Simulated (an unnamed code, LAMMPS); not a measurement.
# Site preference of a vacancy of Ge in amorphous Ge (61 atoms), part 3 of 4

Aim: make a vacancy of Ge at several sites of amorphous Ge (61 atoms), relax each, and compare their energies.

unnamed code; Kohn-Sham DFT, revPBE, PAW (set soft_1), plane waves; PAW set soft_1.

The cell: 61 Ge. The quench rate of 5 K/ps is orders of magnitude faster than experiment. The network of bonds at the start is that of the classical potential that made the cell. Sampling is at Γ alone, for a cell whose shortest periodic width is 11 Å.

So far. Step 3 (Relaxation): The relaxation converged after 26 steps, 2.96 eV below its start, with a largest force component of 0.033 eV/Å. Step 5 (Vacancy of Ge, site Ge52): The relaxation converged after 8 steps, 0.679 eV below its start, with a largest force component of 0.035 eV/Å.

## Step 6: Vacancy of Ge, site Ge13

The site has 5 bonded neighbours (Ge5) at 2.57 Å on average. 

input.yaml

```yaml
crystal:
  lattice:
    - [10.8974, 0.0, 0.0]
    - [0.0, 10.8974, 0.0]
    - [0.0, 0.0, 10.8974]
  atoms:
    [... atom lines 1 to 9 left out ...]
    - { symbol: Ge, position: [0.06825, 0.8327, 0.46818] }
    - { symbol: Ge, position: [0.79201, 0.28635, 0.61721] }
    - { symbol: Ge, position: [0.86726, 0.37446, 0.40859] }
    - { symbol: Ge, position: [0.8401, 0.32288, 0.98919] }
    - { symbol: Ge, position: [0.98159, 0.92463, 0.03941] }
    - { symbol: Ge, position: [0.08405, 0.54418, 0.60144] }
    - { symbol: Ge, position: [0.77248, 0.88791, 0.57123] }
    [... atom lines 17 to 60 left out ...]
kpoints:
  mp_grid: { grid: [1, 1, 1] }
hamiltonian:
  xc: revpbe
  pseudopotentials: { kind: paw, paw: { folder: soft_1 } }
scf:
  occupations: { method: fermi_dirac, width: 0.05 }
output:
  forces: true
  eigenvalues: true
relax:
  f_tol: 0.05
  max_steps: 90
```

Run with:

```bash
$ dft run input.yaml --threads 4 --pin off --max-ram 8192MiB --backend cpu --events-out ev --progress --plain --runs-dir out
```

The program printed:

```text
[...]
Crystal: 60 atoms, lattice volume = 1294.103 Å³
Basis set: ecut = 420 eV, 25341 PW (Γ), exchange–correlation on 150×150×150 points (8 copies of the dense FFT grid, shifted against one another)
Bands: 504, of which v1, the nominal top of the filled ones, is band 420 counted from 1 (419 counted from 0)
Symmetry: 1 space group operations
[...]
k-points: 1
[...]
SCF iter   1: F=—  HF=-257924.792492 eV  |F-HF|=—  |Δ(HF+E_count)|=         —  Δρ=2.98e-2  dr2=1.22e1  ethr=3.10e-3  ⟨swp⟩=6.0  Hψ=1811  notcnv=0
[...]
SCF iter   7: F=—  HF=-257923.960089 eV  |F-HF|=—  |Δ(HF+E_count)|=   5.51e-5  Δρ=6.18e-5  dr2=1.75e-4  ethr=1.23e-7  ⟨swp⟩=2.0  Hψ=865  notcnv=0  defer=60
SCF iter   8: F=-257923.960059 eV  HF=-257923.960074 eV  |F-HF|=1.44e-5  |Δ(HF+E_count)|=   1.53e-5  Δρ=2.60e-5  dr2=2.65e-5  ethr=7.44e-9  ⟨swp⟩=8.0  Hψ=2310  notcnv=0
SCF 1 converged in 8 iterations: F = -257923.960059 eV  dr2 = 2.65e-5
[...]
relax step   1: F+E_penalty+E_count = -257923.96005921 eV  Δ(F+E_penalty+E_count) = +0.000e0 eV  max|allowed force component| = 9.843e-1 eV/Å  Δτ_max = 0.0000 Å  (8 SCF iters, dr2 threshold 6.25e-5 eV, accepted)
[...]
relax step   2: F+E_penalty+E_count = -257924.57118414 eV  Δ(F+E_penalty+E_count) = -6.111e-1 eV  max|allowed force component| = 6.166e-1 eV/Å  Δτ_max = 0.1947 Å  (6 SCF iters, dr2 threshold 6.06e-5 eV, accepted)
[...]
relax step   3: F+E_penalty+E_count = -257924.92542993 eV  Δ(F+E_penalty+E_count) = -3.542e-1 eV  max|allowed force component| = 2.131e-1 eV/Å  Δτ_max = 0.1990 Å  (7 SCF iters, dr2 threshold 2.38e-5 eV, accepted)
relax step   4: F+E_penalty+E_count = -257925.11326374 eV  Δ(F+E_penalty+E_count) = -1.878e-1 eV  max|allowed force component| = 2.554e-1 eV/Å  Δτ_max = 0.1950 Å  (7 SCF iters, dr2 threshold 5.42e-6 eV, accepted)
relax step   5: F+E_penalty+E_count = -257925.20620872 eV  Δ(F+E_penalty+E_count) = -9.294e-2 eV  max|allowed force component| = 2.262e-1 eV/Å  Δτ_max = 0.1183 Å  (6 SCF iters, dr2 threshold 7.79e-6 eV, accepted)
relax step   6: F+E_penalty+E_count = -257925.32081003 eV  Δ(F+E_penalty+E_count) = -1.146e-1 eV  max|allowed force component| = 2.903e-1 eV/Å  Δτ_max = 0.1975 Å  (6 SCF iters, dr2 threshold 4.01e-5 eV, accepted)
relax step   7: F+E_penalty+E_count = -257925.42977387 eV  Δ(F+E_penalty+E_count) = -1.090e-1 eV  max|allowed force component| = 3.577e-1 eV/Å  Δτ_max = 0.1943 Å  (7 SCF iters, dr2 threshold 6.61e-5 eV, accepted)
relax step   8: F+E_penalty+E_count = -257925.59479991 eV  Δ(F+E_penalty+E_count) = -1.650e-1 eV  max|allowed force component| = 3.980e-1 eV/Å  Δτ_max = 0.1949 Å  (7 SCF iters, dr2 threshold 1.00e-4 eV, accepted)
relax step   9: F+E_penalty+E_count = -257925.75343769 eV  Δ(F+E_penalty+E_count) = -1.586e-1 eV  max|allowed force component| = 2.259e-1 eV/Å  Δτ_max = 0.1963 Å  (7 SCF iters, dr2 threshold 1.00e-4 eV, accepted)
relax step  10: F+E_penalty+E_count = -257925.91035116 eV  Δ(F+E_penalty+E_count) = -1.569e-1 eV  max|allowed force component| = 1.625e-1 eV/Å  Δτ_max = 0.1968 Å  (7 SCF iters, dr2 threshold 1.64e-5 eV, accepted)
relax step  11: F+E_penalty+E_count = -257926.08460359 eV  Δ(F+E_penalty+E_count) = -1.743e-1 eV  max|allowed force component| = 1.430e-1 eV/Å  Δτ_max = 0.1981 Å  (9 SCF iters, dr2 threshold 8.51e-6 eV, accepted)
relax step  12: F+E_penalty+E_count = -257926.23036147 eV  Δ(F+E_penalty+E_count) = -1.458e-1 eV  max|allowed force component| = 1.551e-1 eV/Å  Δτ_max = 0.1970 Å  (9 SCF iters, dr2 threshold 1.06e-5 eV, accepted)
relax step  13: F+E_penalty+E_count = -257926.31955563 eV  Δ(F+E_penalty+E_count) = -8.919e-2 eV  max|allowed force component| = 1.945e-1 eV/Å  Δτ_max = 0.1946 Å  (7 SCF iters, dr2 threshold 1.86e-5 eV, accepted)
relax step  14: F+E_penalty+E_count = -257926.41750611 eV  Δ(F+E_penalty+E_count) = -9.795e-2 eV  max|allowed force component| = 3.123e-1 eV/Å  Δτ_max = 0.1925 Å  (7 SCF iters, dr2 threshold 3.78e-5 eV, accepted)
relax step  15: F+E_penalty+E_count = -257926.54889093 eV  Δ(F+E_penalty+E_count) = -1.314e-1 eV  max|allowed force component| = 3.539e-1 eV/Å  Δτ_max = 0.1950 Å  (7 SCF iters, dr2 threshold 9.75e-5 eV, accepted)
relax step  16: F+E_penalty+E_count = -257926.66437178 eV  Δ(F+E_penalty+E_count) = -1.155e-1 eV  max|allowed force component| = 2.359e-1 eV/Å  Δτ_max = 0.1954 Å  (7 SCF iters, dr2 threshold 1.00e-4 eV, accepted)
relax step  17: F+E_penalty+E_count = -257926.71589334 eV  Δ(F+E_penalty+E_count) = -5.152e-2 eV  max|allowed force component| = 2.937e-1 eV/Å  Δτ_max = 0.1353 Å  (7 SCF iters, dr2 threshold 2.47e-5 eV, accepted)
relax step  18: F+E_penalty+E_count = -257926.76066462 eV  Δ(F+E_penalty+E_count) = -4.477e-2 eV  max|allowed force component| = 1.166e-1 eV/Å  Δτ_max = 0.1166 Å  (6 SCF iters, dr2 threshold 3.83e-5 eV, accepted)
relax step  19: F+E_penalty+E_count = -257926.79799333 eV  Δ(F+E_penalty+E_count) = -3.733e-2 eV  max|allowed force component| = 1.469e-1 eV/Å  Δτ_max = 0.0655 Å  (8 SCF iters, accepted)
relax step  20: F+E_penalty+E_count = -257926.85578276 eV  Δ(F+E_penalty+E_count) = -5.779e-2 eV  max|allowed force component| = 1.588e-1 eV/Å  Δτ_max = 0.1953 Å  (8 SCF iters, dr2 threshold 3.40e-6 eV, accepted)
relax step  21: F+E_penalty+E_count = -257926.88250099 eV  Δ(F+E_penalty+E_count) = -2.672e-2 eV  max|allowed force component| = 1.715e-1 eV/Å  Δτ_max = 0.1505 Å  (7 SCF iters, dr2 threshold 2.52e-5 eV, accepted)
relax step  22: F+E_penalty+E_count = -257926.91390943 eV  Δ(F+E_penalty+E_count) = -3.141e-2 eV  max|allowed force component| = 9.748e-2 eV/Å  Δτ_max = 0.0461 Å  (6 SCF iters, dr2 threshold 2.94e-5 eV, accepted)
relax step  23: F+E_penalty+E_count = -257926.93307487 eV  Δ(F+E_penalty+E_count) = -1.917e-2 eV  max|allowed force component| = 7.641e-2 eV/Å  Δτ_max = 0.1114 Å  (8 SCF iters, dr2 threshold 3.07e-6 eV, accepted)
relax step  24: F+E_penalty+E_count = -257926.94472138 eV  Δ(F+E_penalty+E_count) = -1.165e-2 eV  max|allowed force component| = 8.181e-2 eV/Å  Δτ_max = 0.0873 Å  (10 SCF iters, accepted)
relax step  25: F+E_penalty+E_count = -257926.96095383 eV  Δ(F+E_penalty+E_count) = -1.623e-2 eV  max|allowed force component| = 8.233e-2 eV/Å  Δτ_max = 0.0577 Å  (7 SCF iters, dr2 threshold 4.11e-6 eV, accepted)
relax step  26: F+E_penalty+E_count = -257926.98185739 eV  Δ(F+E_penalty+E_count) = -2.090e-2 eV  max|allowed force component| = 1.110e-1 eV/Å  Δτ_max = 0.1740 Å  (8 SCF iters, dr2 threshold 6.78e-6 eV, accepted)
relax step  27: F+E_penalty+E_count = -257926.99442356 eV  Δ(F+E_penalty+E_count) = -1.257e-2 eV  max|allowed force component| = 7.200e-2 eV/Å  Δτ_max = 0.0346 Å  (6 SCF iters, dr2 threshold 1.23e-5 eV, accepted)
[...]
relax step  28: F+E_penalty+E_count = -257927.00561168 eV  Δ(F+E_penalty+E_count) = -1.119e-2 eV  max|allowed force component| = 3.959e-2 eV/Å  Δτ_max = 0.0499 Å  (10 SCF iters, accepted)
SCF converged after 10 iterations
Free energy (F): -257927.005612 eV
[...]
Internal energy: -257926.987015 eV  (E = F + TS)
E sigma→0 (E₀):  -257926.996313 eV
Entropy (-TS):   -0.018597 eV (-0.310 meV/atom)
Fermi energy:    9.066953 eV
[...]
Σ components = -257927.005612   (vs F -257927.005612, Δ=0.00e0)
--- Forces (eV/Å), atoms counted from 1 ---
  atom   1  Ge     0.01457856    -0.00830631     0.01130403
  atom   2  Ge    -0.00204060     0.02235331    -0.01724178
  atom   3  Ge     0.01055644    -0.01597905     0.00367221
  atom   4  Ge     0.00106940     0.01215481     0.00187521
[...]
atom  60  Ge     0.00440095    -0.00197364     0.01317392
  max |Σ_I F_I| component: 1.65e-5 eV/Å
--- Band table (eV) ---
[...]
--- Relaxed structure (28 steps of the walk, 28 accepted, 0 SCFs on fresh bases) ---
  F+E_penalty+E_count = -257927.00561168 eV   max|allowed force component| = 3.959e-2 eV/Å
  atoms:
    - { symbol: Ge, position: [0.438377, 0.236104, 0.116549] }
    - { symbol: Ge, position: [0.683645, 0.636695, 0.837079] }
    - { symbol: Ge, position: [0.412803, 0.971701, 0.376681] }
    - { symbol: Ge, position: [0.981161, 0.228661, 0.848891] }
[...]
- { symbol: Ge, position: [-0.027038, 0.282623, 0.628684] }
```

Elapsed: 11 min, on 4 threads of Arm Neoverse V2, shared host; peak memory 1.9 GiB.

The relaxation converged after 28 steps, 3.05 eV below its start, with a largest force component of 0.040 eV/Å.

Local excerpt of 10 atoms (numbers count through the whole input) about the place of the removed atom, after relaxation; x, y, z are measured from there.

| atom | x | y | z | distance (Å) | bonds |
| --- | --- | --- | --- | --- | --- |
| Ge11 | 0.03 | -1.13 | -0.78 | 1.37 | 6 |
| Ge6 | 1.06 | 1.40 | -0.45 | 1.81 | 5 |
| Ge2 | -0.56 | 1.33 | 1.46 | 2.06 | 4 |
| Ge44 | -0.72 | -1.11 | 1.91 | 2.33 | 5 |
| Ge35 | -1.47 | 0.62 | -2.11 | 2.64 | 4 |
| Ge15 | 3.43 | -0.15 | -0.69 | 3.50 | 5 |
| Ge41 | -2.76 | 2.29 | 0.82 | 3.68 | 4 |
| Ge60 | 2.59 | -2.52 | -0.81 | 3.70 | 6 |
| Ge12 | 1.34 | -1.57 | -3.14 | 3.76 | 5 |
| Ge30 | -1.88 | -3.15 | -1.33 | 3.90 | 5 |

The largest move is 1.50 Å, by Ge6.

## Step 7: Vacancy of Ge, site Ge20

The site has 4 bonded neighbours (Ge4) at 2.48 Å on average. 

Input and log are left out; they have the form of those shown for this kind of step.

Wall time 7.5 min (4 threads of Arm Neoverse V2, shared host); peak memory 1.9 GiB; 28 min of CPU time.

The relaxation converged after 20 steps, 1.99 eV below its start, with a largest force component of 0.049 eV/Å.

## Step 8: Vacancy of Ge, site Ge59

The site has 4 bonded neighbours (Ge4) at 2.46 Å on average. 

input.yaml, the sections that differ from step 6:

```yaml
crystal:
  lattice:
    - [10.8974, 0.0, 0.0]
    - [0.0, 10.8974, 0.0]
    - [0.0, 0.0, 10.8974]
  atoms:
    [... atom lines 1 to 55 left out ...]
    - { symbol: Ge, position: [0.14994, 0.48088, 0.20903] }
    - { symbol: Ge, position: [0.93911, 0.19973, 0.27587] }
    - { symbol: Ge, position: [0.14124, 0.25498, 0.16128] }
    - { symbol: Ge, position: [0.90548, 0.0151, 0.84135] }
    - { symbol: Ge, position: [0.02367, 0.3254, 0.62156] }
# kpoints, hamiltonian, scf, output, relax: as in step 6
```

The program printed:

```text
[...]
Crystal: 60 atoms, lattice volume = 1294.103 Å³
Basis set: ecut = 420 eV, 25341 PW (Γ), exchange–correlation on 150×150×150 points (8 copies of the dense FFT grid, shifted against one another)
Bands: 504, of which v1, the nominal top of the filled ones, is band 420 counted from 1 (419 counted from 0)
Symmetry: 1 space group operations
[...]
k-points: 1
[...]
SCF iter   1: F=—  HF=-257925.493171 eV  |F-HF|=—  |Δ(HF+E_count)|=         —  Δρ=3.00e-2  dr2=1.23e1  ethr=3.10e-3  ⟨swp⟩=6.0  Hψ=1802  notcnv=0
[...]
SCF iter   7: F=—  HF=-257924.704775 eV  |F-HF|=—  |Δ(HF+E_count)|=   5.34e-5  Δρ=5.22e-5  dr2=1.06e-4  ethr=9.38e-8  ⟨swp⟩=2.0  Hψ=560  notcnv=0  defer=62
SCF iter   8: F=-257924.704768 eV  HF=-257924.704780 eV  |F-HF|=1.26e-5  |Δ(HF+E_count)|=   5.01e-6  Δρ=2.02e-5  dr2=1.76e-5  ethr=7.44e-9  ⟨swp⟩=8.0  Hψ=2274  notcnv=0
SCF 1 converged in 8 iterations: F = -257924.704768 eV  dr2 = 1.76e-5
[...]
relax step   1: F+E_penalty+E_count = -257924.70476776 eV  Δ(F+E_penalty+E_count) = +0.000e0 eV  max|allowed force component| = 8.646e-1 eV/Å  Δτ_max = 0.0000 Å  (8 SCF iters, dr2 threshold 6.25e-5 eV, accepted)
[...]
relax step   2: F+E_penalty+E_count = -257925.18914388 eV  Δ(F+E_penalty+E_count) = -4.844e-1 eV  max|allowed force component| = 7.822e-1 eV/Å  Δτ_max = 0.1949 Å  (6 SCF iters, dr2 threshold 4.67e-5 eV, accepted)
[...]
relax step   3: F+E_penalty+E_count = -257925.56866523 eV  Δ(F+E_penalty+E_count) = -3.795e-1 eV  max|allowed force component| = 7.382e-1 eV/Å  Δτ_max = 0.1955 Å  (6 SCF iters, dr2 threshold 3.82e-5 eV, accepted)
relax step   4: F+E_penalty+E_count = -257925.81237376 eV  Δ(F+E_penalty+E_count) = -2.437e-1 eV  max|allowed force component| = 3.392e-1 eV/Å  Δτ_max = 0.1956 Å  (6 SCF iters, dr2 threshold 1.00e-4 eV, accepted)
relax step   5: F+E_penalty+E_count = -257925.92197744 eV  Δ(F+E_penalty+E_count) = -1.096e-1 eV  max|allowed force component| = 1.673e-1 eV/Å  Δτ_max = 0.1941 Å  (6 SCF iters, dr2 threshold 2.43e-5 eV, accepted)
relax step   6: F+E_penalty+E_count = -257925.97280632 eV  Δ(F+E_penalty+E_count) = -5.083e-2 eV  max|allowed force component| = 1.845e-1 eV/Å  Δτ_max = 0.1170 Å  (6 SCF iters, dr2 threshold 5.91e-6 eV, accepted)
relax step   7: F+E_penalty+E_count = -257926.06887640 eV  Δ(F+E_penalty+E_count) = -9.607e-2 eV  max|allowed force component| = 2.123e-1 eV/Å  Δτ_max = 0.1980 Å  (7 SCF iters, dr2 threshold 8.28e-6 eV, accepted)
relax step   8: F+E_penalty+E_count = -257926.18671958 eV  Δ(F+E_penalty+E_count) = -1.178e-1 eV  max|allowed force component| = 3.231e-1 eV/Å  Δτ_max = 0.1938 Å  (6 SCF iters, dr2 threshold 4.51e-5 eV, accepted)
relax step   9: F+E_penalty+E_count = -257926.21944058 eV  Δ(F+E_penalty+E_count) = -3.272e-2 eV  max|allowed force component| = 8.332e-1 eV/Å  Δτ_max = 0.1940 Å  (6 SCF iters, dr2 threshold 1.00e-4 eV, accepted)
relax step  10: F+E_penalty+E_count = -257926.34626349 eV  Δ(F+E_penalty+E_count) = -1.268e-1 eV  max|allowed force component| = 1.531e-1 eV/Å  Δτ_max = 0.0910 Å  (6 SCF iters, dr2 threshold 1.00e-4 eV, accepted)
relax step  11: F+E_penalty+E_count = -257926.43287745 eV  Δ(F+E_penalty+E_count) = -8.661e-2 eV  max|allowed force component| = 1.741e-1 eV/Å  Δτ_max = 0.1661 Å  (8 SCF iters, accepted)
relax step  12: F+E_penalty+E_count = -257926.49901346 eV  Δ(F+E_penalty+E_count) = -6.614e-2 eV  max|allowed force component| = 2.098e-1 eV/Å  Δτ_max = 0.1959 Å  (9 SCF iters, accepted)
relax step  13: F+E_penalty+E_count = -257926.53807932 eV  Δ(F+E_penalty+E_count) = -3.907e-2 eV  max|allowed force component| = 1.315e-1 eV/Å  Δτ_max = 0.1091 Å  (6 SCF iters, dr2 threshold 4.40e-5 eV, accepted)
relax step  14: F+E_penalty+E_count = -257926.58242137 eV  Δ(F+E_penalty+E_count) = -4.434e-2 eV  max|allowed force component| = 9.370e-2 eV/Å  Δτ_max = 0.0806 Å  (6 SCF iters, dr2 threshold 6.80e-6 eV, accepted)
relax step  15: F+E_penalty+E_count = -257926.61145697 eV  Δ(F+E_penalty+E_count) = -2.904e-2 eV  max|allowed force component| = 1.406e-1 eV/Å  Δτ_max = 0.0877 Å  (7 SCF iters, dr2 threshold 3.45e-6 eV, accepted)
relax step  16: F+E_penalty+E_count = -257926.62777044 eV  Δ(F+E_penalty+E_count) = -1.631e-2 eV  max|allowed force component| = 5.685e-2 eV/Å  Δτ_max = 0.0448 Å  (6 SCF iters, dr2 threshold 1.00e-5 eV, accepted)
[...]
relax step  17: F+E_penalty+E_count = -257926.63686034 eV  Δ(F+E_penalty+E_count) = -9.090e-3 eV  max|allowed force component| = 3.682e-2 eV/Å  Δτ_max = 0.0486 Å  (10 SCF iters, accepted)
SCF converged after 10 iterations
Free energy (F): -257926.636860 eV
[...]
Internal energy: -257926.611865 eV  (E = F + TS)
E sigma→0 (E₀):  -257926.624363 eV
Entropy (-TS):   -0.024995 eV (-0.417 meV/atom)
Fermi energy:    9.105607 eV
[...]
Σ components = -257926.636860   (vs F -257926.636860, Δ=0.00e0)
--- Forces (eV/Å), atoms counted from 1 ---
  atom   1  Ge     0.00773289     0.00131378     0.00811157
  atom   2  Ge     0.00004794    -0.01085279     0.01106676
  atom   3  Ge     0.00210830     0.01212494     0.01802766
  atom   4  Ge     0.00967510    -0.00005029    -0.01168665
[...]
atom  60  Ge     0.01814179    -0.00382677    -0.00673953
  max |Σ_I F_I| component: 1.91e-5 eV/Å
--- Band table (eV) ---
[...]
--- Relaxed structure (17 steps of the walk, 17 accepted, 0 SCFs on fresh bases) ---
  F+E_penalty+E_count = -257926.63686034 eV   max|allowed force component| = 3.682e-2 eV/Å
  atoms:
    - { symbol: Ge, position: [0.469793, 0.251850, 0.105011] }
    - { symbol: Ge, position: [0.598782, 0.686112, 0.820265] }
    - { symbol: Ge, position: [0.402018, 0.941956, 0.375193] }
    - { symbol: Ge, position: [0.989914, 0.217852, 0.855540] }
[...]
- { symbol: Ge, position: [0.025628, 0.328001, 0.661275] }
```

Wall time 6.3 min (4 threads); peak memory 1.9 GiB.

The relaxation converged after 17 steps, 1.93 eV below its start, with a largest force component of 0.037 eV/Å.

(Part 3 of 4 ends here.)

[Long decimals in the printed logs are rounded to 6 places.]

[Logs are printed without paths, hosts, clocks, repeated set-up lines and the standing remarks that a program may print on its own settings, such as how far it seeks lower states.]

[Hosts, paths, dates, database ids (printed as entryN), source tags and the programs' standing remarks are cut or masked in the printed files.]
